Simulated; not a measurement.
Consider MnCl3 (honeycomb trihalide sheet).

The cell holds 8 atoms: 2 Mn and 6 Cl. Cell: a = 5.972 Å, b = 5.972 Å, c = 29.299 Å, α = 90.0°, β = 90.0°, γ = 120.0°. Vacuum lies along c.

```xyz
8
Lattice="-2.4379 4.8758 -2.4379 -2.4379 -2.4379 4.8758 16.9159 16.9159 16.9159" Properties=species:S:1:pos:R:3
Mn    2.9747    5.4125    7.8504
Mn    2.9747    7.8504    5.4125
Cl    5.2473    7.9784    5.2473
Cl    5.2473    5.2473    7.9784
Cl    3.1027    7.6851    7.6851
Cl    3.1399    7.7224    3.1399
Cl    3.1399    3.1399    7.7224
Cl    2.8466    5.5778    5.5778
```

The structure was relaxed with PBE. The structure was generated from a model, not taken from a measurement. The runs that relaxed it are not among those shown. The program's search for lower electronic states was switched off, so nothing shows that the state found is the lowest. PAW set soft_2, made with PBE.

A constrained-RPA run (non-magnetic PBE; Mn t2g, bands v4 to c2, 6×6×1 mesh, medium accuracy) builds 6 functions on bands 0.72 eV wide, with 8.0 electrons in the window. The bare on-site interaction is 17.3 eV and the bare J 0.60 eV.

What U and J survive the screening?

On the Mn t2g shell, U = 4.11 eV (24 % of the bare value), U′ = 3.18 eV, J = 0.43 eV.

The parent state is non-magnetic and the interaction static (zero frequency); U depends on the window and the orbitals, so it belongs to this model alone. A model of the t2g bands alone assumes low spin; where the ion is high-spin, as for many Cr, Mn, Fe and Co compounds, the eg bands are needed too.

Measured cost: 21 min on 8 threads of Arm Neoverse V2, shared host (SCF and constrained RPA, PBE, MnCl3, 8 atoms, k-mesh 6×6×1, cutoff 420 eV, screening k-mesh 6×6×1).

[Paths, hosts, dates, memory and timing lines, banners, echoed tables and standing remarks are left out of the program output.]

[Logs are printed without paths, hosts, clocks, repeated set-up lines and the standing remarks that a program may print on its own settings, such as how far it seeks lower states.]

[Runs of the session that timed out or met a known fault of the program may be left out.]

[Hosts, paths, dates, database ids (printed as entryN), source tags and the programs' standing remarks are cut or masked in the printed files.]
